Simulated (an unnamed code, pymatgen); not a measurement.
**Diffraction from SiAgF6 with Si on site 2 exchanged with F on site 3**

Space group P-1 (no. 2), a = 4.9825 Å, b = 5.2537 Å, c = 5.3327 Å, α = 116.79°, β = 90.01°, γ = 116.24°.

| site | atom | x | y | z |
| --- | --- | --- | --- | --- |
| 1a | Ag | 0 | 0 | 0 |
| 1f | Si | 1/2 | 0 | 1/2 |
| 2i | F | 0.3020 | 0.1483 | 0.7443 |
| 2i | F | 0.8185 | 0.3639 | 0.6864 |
| 2i | F | 0.5954 | 0.8607 | 0.7086 |

The structure is made up (other elements in a known structure type) and was relaxed with DFT (PBE) in that symmetry; it need not be stable.

The pattern is calculated, not measured: kinematic powder X-ray diffraction, neutral independent atoms without anomalous dispersion, Lorentz-polarisation factor of an unpolarised beam without monochromator (pymatgen; isotropic B of 1.15 Å² (Ag), 1.93 Å² (Si) and 2.14 Å² (F)).

Radiation: Co Kα1 X-rays, λ = 1.78896 Å; lines of intensity 0.1 or more. Sites are counted in the order of the table. The series: Si on site 2 exchanged with F on site 3. At x = 0.4 the mixed sites hold 0.6 Si, 0.4 F (multiplicity 1); 0.8 F, 0.2 Si (multiplicity 2), and the other members scale with x.

Line positions don't change along the series; relative intensities do.

```csv
2θ (°),hkl,x = 0,0.08,0.2,0.4
22.38,001,14.1,14.5,15.2,16.3
23.85,100,11.3,11.6,12.0,12.7
23.94,0 1 -1,12.0,12.1,12.3,12.6
24.76,1 -1 0,14.9,15.5,16.4,18.1
25.37,010,100.0,100.0,100.0,100.0
28.45,1 0 -1,71.0,70.1,68.6,66.3
28.54,1 -1 1,70.3,70.5,70.7,71.0
36.94,101,21.1,21.2,21.3,21.4
38.09,-1 1 1,27.6,27.2,26.7,25.8
38.87,1 1 -1,9.4,9.3,9.1,8.7
39.31,0 1 -2,16.5,16.3,15.9,15.4
40.11,1 -2 1,13.4,13.3,13.2,12.9
42.05,011,12.2,12.5,13.0,13.8
42.12,2 -1 0,5.8,5.6,5.3,4.9
43.26,110,0.7,0.7,0.7,0.7
44.74,0 2 -1,11.3,11.4,11.5,11.6
44.87,1 -2 0,24.0,24.5,25.2,26.4
45.67,002,1.4,1.3,1.2,1.0
45.71,1 -1 2,7.1,7.2,7.3,7.4
46.10,1 0 -2,4.5,4.6,4.8,5.1
47.29,1 1 -2,18.1,18.5,19.1,20.1
47.77,2 -1 1,17.1,17.3,17.7,18.4
48.47,2 0 -1,6.7,6.8,7.1,7.5
48.65,-2 1 1,0.2,0.2,0.2,0.3
48.83,200,5.7,5.6,5.4,5.1
49.02,0 2 -2,7.9,7.8,7.8,7.7
49.58,2 -2 1,6.0,6.2,6.5,7.0
50.78,2 -2 0,7.5,7.4,7.2,7.0
52.10,020,6.4,6.3,6.2,6.0
```

Among lines that reach an intensity of 2 and stay in both lists, at x = 0.4 1 -1 0 rises most in proportion (14.9 to 18.1) and 2 -1 0 falls most (5.8 to 4.9). Each list is scaled to its own strongest line, so a change of that line moves all others; ratios of lines are what counts.

The contrast between Si and F is 5 electrons for X-rays and 1.50 fm for neutrons (4.1491 and 5.654 fm).

The same ends with neutrons of λ = 1.594 Å (no thermal factor), 2θ from 10° to 45°, the lines of either list (24 at most); a dash means under 0.1:

| 2θ (°) | hkl | x = 0 | 0.4 |
| --- | --- | --- | --- |
| 19.91 | 001 | 14.0 | 18.2 |
| 21.22 | 100 | 14.7 | 18.0 |
| 21.30 | 0 1 -1 | 12.5 | 14.0 |
| 22.02 | 1 -1 0 | 4.5 | 7.7 |
| 22.57 | 010 | 86.1 | 96.0 |
| 25.29 | 1 0 -1 | 61.5 | 76.9 |
| 25.38 | 1 -1 1 | 61.0 | 67.1 |
| 32.79 | 101 | 5.2 | 5.7 |
| 33.80 | -1 1 1 | 24.3 | 31.1 |
| 34.49 | 1 1 -1 | 2.8 | 2.1 |
| 34.88 | 0 1 -2 | 3.0 | 4.6 |
| 35.58 | 1 -2 1 | 0.6 | 1.1 |
| 37.28 | 011 | 14.8 | 13.1 |
| 37.35 | 2 -1 0 | 7.5 | 5.9 |
| 38.35 | 110 | 26.5 | 28.8 |
| 39.64 | 0 2 -1 | 19.0 | 20.5 |
| 39.76 | 1 -2 0 | 100.0 | 100.0 |
| 40.46 | 002 | 37.2 | 35.3 |
| 40.50 | 1 -1 2 | 4.4 | 4.5 |
| 41.87 | 1 1 -2 | 75.9 | 75.4 |
| 42.29 | 2 -1 1 | 71.0 | 72.5 |
| 42.42 | 1 -2 2 | 52.5 | 56.9 |
| 42.91 | 2 0 -1 | 6.8 | 5.7 |
| 43.06 | -2 1 1 | 32.8 | 37.3 |

Wall times in the study that this comes from, which may hold more runs than are used here (SiAgF6), all on 4 threads of AMD EPYC 9B45 (Zen 5), shared host:

| program | run | level | atoms | k-mesh | cutoff | runs | wall time |
| --- | --- | --- | --- | --- | --- | --- | --- |
| pymatgen | X-ray powder pattern | – | – | – | – | 4 | 0.91 to 0.95 s each |
| pymatgen | neutron powder pattern | – | – | – | – | 2 | 0.88 to 0.89 s each |
| unnamed code | cell relaxation | PBE | 8 | 6×7×6 | 420 eV | 1 | 54 s |

[Logs are printed without paths, hosts, clocks, repeated set-up lines and the standing remarks that a program may print on its own settings, such as how far it seeks lower states.]

[A formula made up here can match a known compound.]
